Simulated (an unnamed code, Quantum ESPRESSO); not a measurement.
# Thickness dependence of honeycomb GaAs, part 5 of 8

Aim: screening, gap and ionisation potential of honeycomb GaAs against the number of layers.

Quantum ESPRESSO 7.5; plane-wave DFT, vdW-DF-cx, GBRV ultrasoft pseudopotentials made under PBE; geometry by the unnamed code with PAW datasets.

So far. Step 7 (Band structure, 1 layer: no field): Along this path the valence top lies at K and the conduction bottom at Γ. Step 10 (Self-consistent run, 2 layers: no field): By band count these two levels touch or overlap: there is no gap, and they are no band edges.

## 12. Ground state, 2 layers: field 0.1 V/Å

Contents of n2.f1.in:

```
&control
  prefix = 'n2.f1'
  outdir = './out'
  pseudo_dir = './pseudo'
  calculation = 'scf'
  tprnfor = .true.
  tefield = .true.
  dipfield = .true.
/
&system
  ibrav = 0
  nat = 4
  ntyp = 2
  ecutwfc = 40
  ecutrho = 200
  input_dft = 'vdw-df-cx'
  occupations = 'smearing'
  smearing = 'fd'
  degauss = 0.004
  edir = 3
  emaxpos = 0.97
  eopreg = 0.04
  eamp = 0.00194469
  nbnd = 28
/
&electrons
  conv_thr = 1e-09
  mixing_beta = 0.4
  electron_maxstep = 120
  mixing_mode = 'plain'
  startingpot = 'file'
/
ATOMIC_SPECIES
  As  74.9216  as_pbe_v1.uspp.F.UPF
  Ga  69.7230  ga_pbe_v1.4.uspp.F.UPF
CELL_PARAMETERS angstrom
  4.05448571907376 0.00000000000000 0.00000000000000
  -2.02724285953688 3.51128763199909 -0.00000000000000
  0.00000000000000 -0.00000000000000 21.46000000000000
ATOMIC_POSITIONS crystal
  As  0.666666666667 0.333333333333 0.405866006276
  Ga  0.333333333333 0.666666666667 0.439343918656
  As  0.333333333333 0.666666666667 0.566027576548
  Ga  0.666666666667 0.333333333333 0.588762498520
K_POINTS automatic
  6 6 1 0 0 0
```

Command:

```
$ cp -r out/n2.f0.save out/n2.f1.save
$ OMP_NUM_THREADS=1 mpirun -n 4 pw.x -nk 2 -in n2.f1.in > n2.f1.out
```

The log of the run:

```text
[banner, memory and clock lines left out]
Program PWSCF v.7.5 starts
[...]
number of electrons       =        48.00
     number of Kohn-Sham states=           28
     kinetic-energy cutoff     =      40.0000  Ry
     charge density cutoff     =     200.0000  Ry
[...]
number of k points=    20  Fermi-Dirac smearing, width (Ry)=  0.0040
[...]
Dense  grid:    98379 G-vectors     FFT dimensions: (  36,  36, 192)
[...]
The initial density is read from file :
[...]
negative rho (up, down):  4.609E-04 0.000E+00
[...]
Starting wfcs are   32 randomized atomic wfcs
[...]
negative rho (up, down):  4.627E-04 0.000E+00
[...]
estimated scf accuracy    <       0.02920477 Ry
[...]
negative rho (up, down):  4.593E-04 0.000E+00
[...]
estimated scf accuracy    <       2.18986287 Ry
[...]
negative rho (up, down):  4.586E-04 0.000E+00
[...]
estimated scf accuracy    <       0.00420625 Ry
[...]
negative rho (up, down):  4.587E-04 0.000E+00
[...]
estimated scf accuracy    <       0.00196010 Ry
[...]
negative rho (up, down):  4.593E-04 0.000E+00
[...]
estimated scf accuracy    <       0.00088897 Ry
[...]
negative rho (up, down):  4.603E-04 0.000E+00
[...]
estimated scf accuracy    <       0.00035352 Ry
[...]
negative rho (up, down):  4.613E-04 0.000E+00
[...]
estimated scf accuracy    <       0.00011540 Ry
[...]
negative rho (up, down):  4.630E-04 0.000E+00
[...]
estimated scf accuracy    <       0.00003456 Ry
[...]
negative rho (up, down):  4.633E-04 0.000E+00
[...]
estimated scf accuracy    <       0.00000078 Ry
[...]
negative rho (up, down):  4.632E-04 0.000E+00
[...]
estimated scf accuracy    <       0.00000167 Ry
[...]
negative rho (up, down):  4.634E-04 0.000E+00
[...]
estimated scf accuracy    <       0.00000007 Ry
[...]
negative rho (up, down):  4.634E-04 0.000E+00
[...]
estimated scf accuracy    <          6.1E-09 Ry
[...]
negative rho (up, down):  4.634E-04 0.000E+00
[...]
Computed dipole along edir(3) :
        Dipole                0.3944 Ry au,          1.0025 Debye
        Dipole field          0.0024 Ry au,
        E field amplitude [Ha a.u.]:  1.9447E-03
        Potential amp.       -0.0358 Ry
        Total length         38.9314 bohr
[...]
the Fermi energy is    -1.1732 ev
!    total energy              =    -909.25501901 Ry
     estimated scf accuracy    <          5.2E-10 Ry
     smearing contrib. (-TS)   =      -0.00038335 Ry
     internal energy E=F+TS    =    -909.25463566 Ry
[...]
one-electron contribution =   -2845.18961569 Ry
     hartree contribution      =    1422.23153242 Ry
     xc contribution           =    -157.85709161 Ry
     ewald contribution        =     671.56112508 Ry
     electric field correction =      -0.00058586 Ry
     convergence has been achieved in  13 iterations
     negative rho (up, down):  4.634E-04 0.000E+00
[...]
Total force =     0.002572     Total SCF correction =     0.000117
[...]
```

Numbers from this step:

| Quantity | Value |
| --- | --- |
| free energy | -12371.0448 eV |
| energy at zero smearing | -12371.0422 eV |
| Fermi energy | -1.173 eV |
| dipole along the normal | 0.2087 e·Å |
| valence top, on the run's zero | -1.177 eV |
| conduction bottom, on the run's zero | -1.177 eV |
| gap by band count | 1.08e-6 eV |

By band count these two levels touch or overlap: there is no gap, and they are no band edges.

## 13. Electrostatic potential, 2 layers

Contents of n2.f1.pot.in:

```
&inputpp
  prefix = 'n2.f1'
  outdir = './out'
  filplot = 'n2.f1.pot.dat'
  plot_num = 11
/
```

Command:

```
$ OMP_NUM_THREADS=1 mpirun -n 4 pp.x -in n2.f1.pot.in > n2.f1.pot.out
```

Read from the output:

- slope of the potential above: 0.1001 eV/Å
- upper vacuum line continued to the top atoms, over the Fermi level: 3.605 eV
- slope of the potential below: 0.09992 eV/Å
- lower vacuum line continued to the bottom atoms, over the Fermi level: 5.866 eV

The slope in the vacuum is 0.100 eV/Å for an applied 0.10 V/Å, as it should be.

## 14. Band structure, 2 layers: no field

n2.f0.bands.in, as its differences from the input of step 12:

```diff
@@ -1,7 +1,6 @@
 &control
-  prefix = 'n2.f1'
+  prefix = 'n2.f0.bands'
   outdir = './out'
   pseudo_dir = './pseudo'
-  calculation = 'scf'
-  tprnfor = .true.
+  calculation = 'bands'
   tefield = .true.
@@ -22,3 +21,3 @@
   eopreg = 0.04
-  eamp = 0.00194469
+  eamp = 0.0
   nbnd = 28
@@ -26,7 +25,6 @@
 &electrons
-  conv_thr = 1e-09
+  conv_thr = 1e-07
   mixing_beta = 0.4
   electron_maxstep = 120
-  mixing_mode = 'plain'
-  startingpot = 'file'
+  mixing_mode = 'local-TF'
 /
@@ -44,3 +42,7 @@
   Ga  0.666666666667 0.333333333333 0.588762498520
-K_POINTS automatic
-  6 6 1 0 0 0
+K_POINTS crystal_b
+4
+  0.0000000000 0.0000000000 0.0000000000 12
+  0.5000000000 0.0000000000 0.0000000000 12
+  0.3333333333 0.3333333333 0.0000000000 12
+  0.0000000000 0.0000000000 0.0000000000 1
```

Command:

```
$ cp -r out/n2.f0.save out/n2.f0.bands.save
$ cp out/n2.f0.xml out/n2.f0.bands.xml
$ OMP_NUM_THREADS=1 mpirun -n 4 pw.x -nk 4 -in n2.f0.bands.in > n2.f0.bands.out
```

The log of the run:

```text
[banner, memory and clock lines left out]
Program PWSCF v.7.5 starts

          URL

     Presently no symmetry can be used with electric field

     IMPORTANT: XC functional enforced from input :
     Exchange-correlation= VDW-DF-CX
                           (   1   4  27   0   1   0   0)
     Any further DFT definition will be discarded
     Please, verify this is what you really want

     Atomic positions and unit cell read from directory:
     ./out/n2.f0.bands.save/

     G-vector sticks info

     bravais-lattice index     =            0
     lattice parameter (alat)  =       7.6619  a.u.
     unit-cell volume          =    2061.7144 (a.u.)^3
     number of atoms/cell      =            4
     number of atomic types    =            2
     number of electrons       =        48.00
     number of Kohn-Sham states=           28
     kinetic-energy cutoff     =      40.0000  Ry
     charge density cutoff     =     200.0000  Ry
     Exchange-correlation= VDW-DF-CX
                           (   1   4  27   0   1   0   0)

     celldm(1)=   7.661868  celldm(2)=   0.000000  celldm(3)=   0.000000
     celldm(4)=   0.000000  celldm(5)=   0.000000  celldm(6)=   0.000000

     crystal axes: (cart. coord. in units of alat)
               a(1) = (   1.000000   0.000000   0.000000 )
               a(2) = (  -0.500000   0.866025  -0.000000 )
               a(3) = (   0.000000  -0.000000   5.292903 )

     reciprocal axes: (cart. coord. in units 2 pi/alat)
               b(1) = (  1.000000  0.577350  0.000000 )
               b(2) = ( -0.000000  1.154701  0.000000 )
               b(3) = ( -0.000000  0.000000  0.188932 )

     PseudoPot. # 1 for As read from file:
     ./pseudo/as_pbe_v1.uspp.F.UPF
     Pseudo is Ultrasoft + core correction, Zval =  5.0
     Generated by new atomic code, or converted to UPF format
     Using radial grid of  875 points,  6 beta functions with:
                l(1) =   0
                l(2) =   0
                l(3) =   1
                l(4) =   1
                l(5) =   2
                l(6) =   2
     Q(r) pseudized with  8 coefficients,  rinner =    1.300   1.300   1.300
                                                       1.300   1.300

     PseudoPot. # 2 for Ga read from file:
     ./pseudo/ga_pbe_v1.4.uspp.F.UPF
     Pseudo is Ultrasoft + core correction, Zval = 19.0
     Generated by new atomic code, or converted to UPF format
     Using radial grid of  871 points,  6 beta functions with:
                l(1) =   0
                l(2) =   0
                l(3) =   1
                l(4) =   1
                l(5) =   2
                l(6) =   2
     Q(r) pseudized with  8 coefficients,  rinner =    1.250   1.250   1.250
                                                       1.250   1.250

     atomic species   valence    mass     pseudopotential
     As                5.00    74.92160     As( 1.00)
     Ga               19.00    69.72300     Ga( 1.00)

     No symmetry found

   Cartesian axes

     site n.     atom                  positions (alat units)
         1        As     tau(   1) = (   0.5000000   0.2886751   2.1482094  )
         2        Ga     tau(   2) = (  -0.0000000   0.5773503   2.3254048  )
         3        As     tau(   3) = (  -0.0000000   0.5773503   2.9959291  )
         4        Ga     tau(   4) = (   0.5000000   0.2886751   3.1162628  )

     number of k points=    37  Fermi-Dirac smearing, width (Ry)=  0.0040
                       cart. coord. in units 2pi/alat
        k(    1) = (   0.0000000   0.0000000   0.0000000), wk =   0.0540541
        k(    2) = (   0.0416667   0.0240563   0.0000000), wk =   0.0540541
        k(    3) = (   0.0833333   0.0481125   0.0000000), wk =   0.0540541
        k(    4) = (   0.1250000   0.0721688   0.0000000), wk =   0.0540541
        k(    5) = (   0.1666667   0.0962250   0.0000000), wk =   0.0540541
        k(    6) = (   0.2083333   0.1202813   0.0000000), wk =   0.0540541
        k(    7) = (   0.2500000   0.1443376   0.0000000), wk =   0.0540541
        k(    8) = (   0.2916667   0.1683938   0.0000000), wk =   0.0540541
        k(    9) = (   0.3333333   0.1924501   0.0000000), wk =   0.0540541
        k(   10) = (   0.3750000   0.2165064   0.0000000), wk =   0.0540541
        k(   11) = (   0.4166667   0.2405626   0.0000000), wk =   0.0540541
        k(   12) = (   0.4583333   0.2646189   0.0000000), wk =   0.0540541
        k(   13) = (   0.5000000   0.2886751   0.0000000), wk =   0.0540541
        k(   14) = (   0.4861111   0.3127314   0.0000000), wk =   0.0540541
        k(   15) = (   0.4722222   0.3367877   0.0000000), wk =   0.0540541
        k(   16) = (   0.4583333   0.3608439   0.0000000), wk =   0.0540541
        k(   17) = (   0.4444444   0.3849002   0.0000000), wk =   0.0540541
        k(   18) = (   0.4305556   0.4089564   0.0000000), wk =   0.0540541
        k(   19) = (   0.4166667   0.4330127   0.0000000), wk =   0.0540541
        k(   20) = (   0.4027778   0.4570690   0.0000000), wk =   0.0540541
        k(   21) = (   0.3888889   0.4811252   0.0000000), wk =   0.0540541
        k(   22) = (   0.3750000   0.5051815   0.0000000), wk =   0.0540541
        k(   23) = (   0.3611111   0.5292377   0.0000000), wk =   0.0540541
        k(   24) = (   0.3472222   0.5532940   0.0000000), wk =   0.0540541
        k(   25) = (   0.3333333   0.5773503   0.0000000), wk =   0.0540541
        k(   26) = (   0.3055556   0.5292377   0.0000000), wk =   0.0540541
        k(   27) = (   0.2777778   0.4811252   0.0000000), wk =   0.0540541
        k(   28) = (   0.2500000   0.4330127   0.0000000), wk =   0.0540541
        k(   29) = (   0.2222222   0.3849002   0.0000000), wk =   0.0540541
        k(   30) = (   0.1944444   0.3367877   0.0000000), wk =   0.0540541
        k(   31) = (   0.1666667   0.2886751   0.0000000), wk =   0.0540541
        k(   32) = (   0.1388889   0.2405626   0.0000000), wk =   0.0540541
        k(   33) = (   0.1111111   0.1924501   0.0000000), wk =   0.0540541
        k(   34) = (   0.0833333   0.1443376   0.0000000), wk =   0.0540541
        k(   35) = (   0.0555556   0.0962250   0.0000000), wk =   0.0540541
        k(   36) = (   0.0277778   0.0481125   0.0000000), wk =   0.0540541
        k(   37) = (   0.0000000   0.0000000   0.0000000), wk =   0.0540541

     Dense  grid:    98379 G-vectors     FFT dimensions: (  36,  36, 192)

     Smooth grid:    70603 G-vectors     FFT dimensions: (  32,  32, 180)

     The potential is recalculated from file :
     ./out/n2.f0.bands.save/charge-density

     negative rho (up, down):  4.609E-04 0.000E+00

     %%%%%%%%%%%%%%%%%%%%%%%%%%%%%%%%%%%%%%%%%%%%%%%%%%%%%%%%%%%%%%%%%%%%%%%%
[...]
-12.4728 -10.8699  -8.5752  -7.1793  -4.3053  -3.7681  -2.5960  -1.6830
    -0.8533   0.1538   1.1054   2.3366

          k = 0.4722 0.3368 0.0000 (  8814 PWs)   bands (ev):

   -96.2166 -96.1251 -96.1250 -94.9343 -94.8579 -94.8578 -16.7834 -16.6790
   -16.6663 -16.6395 -16.6150 -15.4828 -15.4227 -15.3972 -15.3622 -15.3298
   -12.4626 -10.8604  -8.5719  -7.1784  -4.4338  -3.7362  -2.7097  -1.6749
    -0.7663   0.2596   1.2207   2.3748

          k = 0.4583 0.3608 0.0000 (  8812 PWs)   bands (ev):

   -96.2166 -96.1251 -96.1250 -94.9343 -94.8579 -94.8578 -16.7825 -16.6793
   -16.6665 -16.6394 -16.6154 -15.4821 -15.4229 -15.3975 -15.3618 -15.3304
   -12.4460 -10.8450  -8.5669  -7.1775  -4.6110  -3.7012  -2.8703  -1.6678
    -0.6542   0.4421   1.3842   2.4498

          k = 0.4444 0.3849 0.0000 (  8800 PWs)   bands (ev):

   -96.2166 -96.1251 -96.1250 -94.9343 -94.8578 -94.8578 -16.7813 -16.6796
   -16.6667 -16.6392 -16.6160 -15.4813 -15.4232 -15.3980 -15.3613 -15.3310
   -12.4236 -10.8244  -8.5611  -7.1773  -4.8128  -3.6708  -3.0504  -1.6648
    -0.5442   0.7039   1.5568   2.5776

          k = 0.4306 0.4090 0.0000 (  8802 PWs)   bands (ev):

   -96.2166 -96.1251 -96.1251 -94.9343 -94.8578 -94.8578 -16.7801 -16.6799
   -16.6669 -16.6390 -16.6167 -15.4803 -15.4235 -15.3984 -15.3606 -15.3318
   -12.3963 -10.7993  -8.5556  -7.1789  -5.0213  -3.6562  -3.2197  -1.6673
    -0.4490   1.0376   1.6991   2.7607

          k = 0.4167 0.4330 0.0000 (  8806 PWs)   bands (ev):

   -96.2166 -96.1251 -96.1250 -94.9343 -94.8578 -94.8578 -16.7787 -16.6803
   -16.6671 -16.6388 -16.6174 -15.4792 -15.4238 -15.3990 -15.3599 -15.3326
   -12.3653 -10.7712  -8.5516  -7.1833  -5.2226  -3.6861  -3.3353  -1.6757
    -0.3692   1.4279   1.7942   2.9211

          k = 0.4028 0.4571 0.0000 (  8824 PWs)   bands (ev):

   -96.2167 -96.1251 -96.1251 -94.9344 -94.8579 -94.8578 -16.7774 -16.6806
   -16.6672 -16.6385 -16.6182 -15.4782 -15.4242 -15.3994 -15.3592 -15.3335
   -12.3322 -10.7413  -8.5504  -7.1913  -5.4062  -3.7810  -3.3665  -1.6900
    -0.3017   1.8369   1.8697   2.9113

          k = 0.3889 0.4811 0.0000 (  8802 PWs)   bands (ev):

   -96.2166 -96.1251 -96.1251 -94.9343 -94.8578 -94.8578 -16.7763 -16.6807
   -16.6674 -16.6383 -16.6188 -15.4773 -15.4245 -15.3998 -15.3585 -15.3343
   -12.2989 -10.7118  -8.5526  -7.2031  -5.5641  -3.9013  -3.3472  -1.7096
    -0.2441   1.8717   2.3132   2.8140

          k = 0.3750 0.5052 0.0000 (  8792 PWs)   bands (ev):

   -96.2165 -96.1251 -96.1250 -94.9342 -94.8578 -94.8578 -16.7754 -16.6808
   -16.6675 -16.6380 -16.6194 -15.4766 -15.4247 -15.4002 -15.3579 -15.3349
   -12.2679 -10.6846  -8.5585  -7.2180  -5.6903  -4.0096  -3.3118  -1.7327
    -0.1960   1.8779   2.6784   2.8104

          k = 0.3611 0.5292 0.0000 (  8788 PWs)   bands (ev):

   -96.2165 -96.1251 -96.1251 -94.9342 -94.8578 -94.8578 -16.7747 -16.6808
   -16.6676 -16.6379 -16.6199 -15.4761 -15.4249 -15.4004 -15.3575 -15.3354
   -12.2419 -10.6621  -8.5667  -7.2338  -5.7812  -4.0913  -3.2760  -1.7561
    -0.1586   1.8730   2.6242   3.2259

          k = 0.3472 0.5533 0.0000 (  8774 PWs)   bands (ev):

   -96.2165 -96.1251 -96.1250 -94.9342 -94.8578 -94.8578 -16.7744 -16.6808
   -16.6677 -16.6377 -16.6201 -15.4758 -15.4250 -15.4005 -15.3572 -15.3357
   -12.2240 -10.6469  -8.5747  -7.2469  -5.8352  -4.1410  -3.2491  -1.7747
    -0.1342   1.8644   2.5787   3.5706

          k = 0.3333 0.5774 0.0000 (  8814 PWs)   bands (ev):

   -96.2165 -96.1251 -96.1251 -94.9342 -94.8579 -94.8579 -16.7743 -16.6807
   -16.6678 -16.6377 -16.6202 -15.4757 -15.4250 -15.4006 -15.3571 -15.3358
   -12.2174 -10.6413  -8.5784  -7.2525  -5.8528  -4.1574  -3.2387  -1.7823
    -0.1255   1.8599   2.5635   3.7001

          k = 0.3056 0.5292 0.0000 (  8784 PWs)   bands (ev):

   -96.2165 -96.1251 -96.1250 -94.9342 -94.8578 -94.8578 -16.7746 -16.6810
   -16.6677 -16.6378 -16.6200 -15.4759 -15.4250 -15.4004 -15.3574 -15.3356
   -12.2487 -10.6675  -8.5530  -7.2195  -5.7881  -4.0960  -3.2880  -1.7439
    -0.1620   1.8896   2.6186   3.4400

          k = 0.2778 0.4811 0.0000 (  8804 PWs)   bands (ev):

   -96.2166 -96.1251 -96.1251 -94.9343 -94.8578 -94.8578 -16.7752 -16.6818
   -16.6675 -16.6381 -16.6195 -15.4764 -15.4249 -15.4000 -15.3580 -15.3353
   -12.3485 -10.7525  -8.4512  -7.0989  -5.6122  -3.9281  -3.4311  -1.6344
    -0.2574   1.9884   2.7275   3.0858

          k = 0.2500 0.4330 0.0000 (  8814 PWs)   bands (ev):

   -96.2166 -96.1251 -96.1251 -94.9343 -94.8579 -94.8578 -16.7755 -16.6832
   -16.6675 -16.6382 -16.6195 -15.4767 -15.4248 -15.3996 -15.3584 -15.3354
   -12.5108 -10.8962  -8.2471  -6.8785  -5.3524  -3.7090  -3.5997  -1.5121
    -0.3502   2.0961   2.5895   3.1036

          k = 0.2222 0.3849 0.0000 (  8816 PWs)   bands (ev):

   -96.2166 -96.1251 -96.1250 -94.9343 -94.8579 -94.8578 -16.7753 -16.6850
   -16.6682 -16.6379 -16.6202 -15.4767 -15.4246 -15.3993 -15.3586 -15.3364
   -12.7151 -11.0842  -7.9375  -6.5702  -5.0325  -3.8578  -3.3475  -1.4752
    -0.3420   1.9531   2.5379   3.0227

          k = 0.1944 0.3368 0.0000 (  8798 PWs)   bands (ev):

   -96.2166 -96.1250 -96.1250 -94.9343 -94.8578 -94.8577 -16.7745 -16.6869
   -16.6697 -16.6373 -16.6217 -15.4766 -15.4238 -15.3993 -15.3583 -15.3383
   -12.9376 -11.2951  -7.5373  -6.2031  -4.6740  -4.0260  -2.9941  -1.5663
    -0.1947   1.6237   2.4653   2.8453

          k = 0.1667 0.2887 0.0000 (  8818 PWs)   bands (ev):

   -96.2166 -96.1251 -96.1250 -94.9343 -94.8579 -94.8578 -16.7734 -16.6886
   -16.6724 -16.6364 -16.6237 -15.4768 -15.4223 -15.3998 -15.3576 -15.3408
   -13.1580 -11.5079  -7.0740  -5.8229  -4.3014  -4.0904  -2.6184  -1.7273
     0.0185   1.2770   2.2386   2.6698

          k = 0.1389 0.2406 0.0000 (  8809 PWs)   bands (ev):

   -96.2166 -96.1251 -96.1249 -94.9343 -94.8579 -94.8577 -16.7724 -16.6899
   -16.6759 -16.6351 -16.6256 -15.4775 -15.4197 -15.4007 -15.3566 -15.3436
   -13.3615 -11.7068  -6.5974  -5.4796  -4.0094  -3.8973  -2.2441  -1.8958
     0.2024   0.9391   2.0551   2.3818

          k = 0.1111 0.1925 0.0000 (  8803 PWs)   bands (ev):

   -96.2166 -96.1251 -96.1250 -94.9343 -94.8578 -94.8577 -16.7719 -16.6907
   -16.6801 -16.6337 -16.6273 -15.4790 -15.4164 -15.4020 -15.3553 -15.3464
   -13.5380 -11.8805  -6.2103  -5.1354  -3.6815  -3.5537  -2.0312  -1.8956
     0.2216   0.6671   1.9654   2.0502

          k = 0.0833 0.1443 0.0000 (  8815 PWs)   bands (ev):

   -96.2166 -96.1251 -96.1250 -94.9343 -94.8579 -94.8577 -16.7720 -16.6909
   -16.6841 -16.6323 -16.6286 -15.4809 -15.4127 -15.4035 -15.3540 -15.3487
   -13.6805 -12.0217  -6.0168  -4.6562  -3.2844  -3.2131  -2.0810  -1.5990
    -0.0926   0.5613   1.6757   1.9932

          k = 0.0556 0.0962 0.0000 (  8861 PWs)   bands (ev):

   -96.2167 -96.1252 -96.1251 -94.9344 -94.8579 -94.8579 -16.7725 -16.6907
   -16.6874 -16.6312 -16.6295 -15.4828 -15.4093 -15.4048 -15.3530 -15.3505
   -13.7849 -12.1254  -5.9644  -4.0550  -3.0426  -2.8824  -1.9228  -1.3750
    -0.5890   0.4191   1.3143   2.1036

          k = 0.0278 0.0481 0.0000 (  8859 PWs)   bands (ev):

   -96.2166 -96.1252 -96.1252 -94.9343 -94.8579 -94.8579 -16.7732 -16.6904
   -16.6895 -16.6304 -16.6300 -15.4842 -15.4070 -15.4058 -15.3522 -15.3516
   -13.8485 -12.1887  -5.9604  -3.4506  -2.9004  -2.7914  -1.5101  -1.2371
    -1.0999   0.1014   1.0845   2.2387

          k = 0.0000 0.0000 0.0000 (  8811 PWs)   bands (ev):

   -96.2165 -96.1251 -96.1251 -94.9342 -94.8578 -94.8578 -16.7734 -16.6903
   -16.6903 -16.6301 -16.6301 -15.4847 -15.4061 -15.4061 -15.3519 -15.3519
   -13.8699 -12.2100  -5.9627  -3.0918  -2.8527  -2.8527  -1.3849  -1.1905
    -1.1905  -0.1551   1.0195   2.3048

     XML data file, pseudopotentials, collected wavefunctions

Note: The following floating-point exceptions are signalling: IEEE_UNDERFLOW_FLAG IEEE_DENORMAL
Note: The following floating-point exceptions are signalling: IEEE_UNDERFLOW_FLAG IEEE_DENORMAL
Note: The following floating-point exceptions are signalling: IEEE_UNDERFLOW_FLAG IEEE_DENORMAL
Note: The following floating-point exceptions are signalling: IEEE_UNDERFLOW_FLAG IEEE_DENORMAL
[key lines of the parts left out:]
Dipole field          0.0018 Ry au,
```

This step gave:

| Property | Result |
| --- | --- |
| dipole along the normal | 0.1562 e·Å |
| valence top, on the run's zero | -1.190 eV |
| conduction bottom, on the run's zero | -1.190 eV |
| gap by band count | 2.60e-6 eV |

(Part 5 of 8 ends here.)

[Logs are printed without paths, hosts, clocks, repeated set-up lines and the standing remarks that a program may print on its own settings, such as how far it seeks lower states.]

[Hosts, paths, dates, database ids (printed as entryN), source tags and the programs' standing remarks are cut or masked in the printed files.]

[Maps of the electrostatic potential energy from the unnamed code leave out the sawtooth potential of an applied field or a dipole correction, so their vacuum need not be flat; planar profiles and work functions include it.]
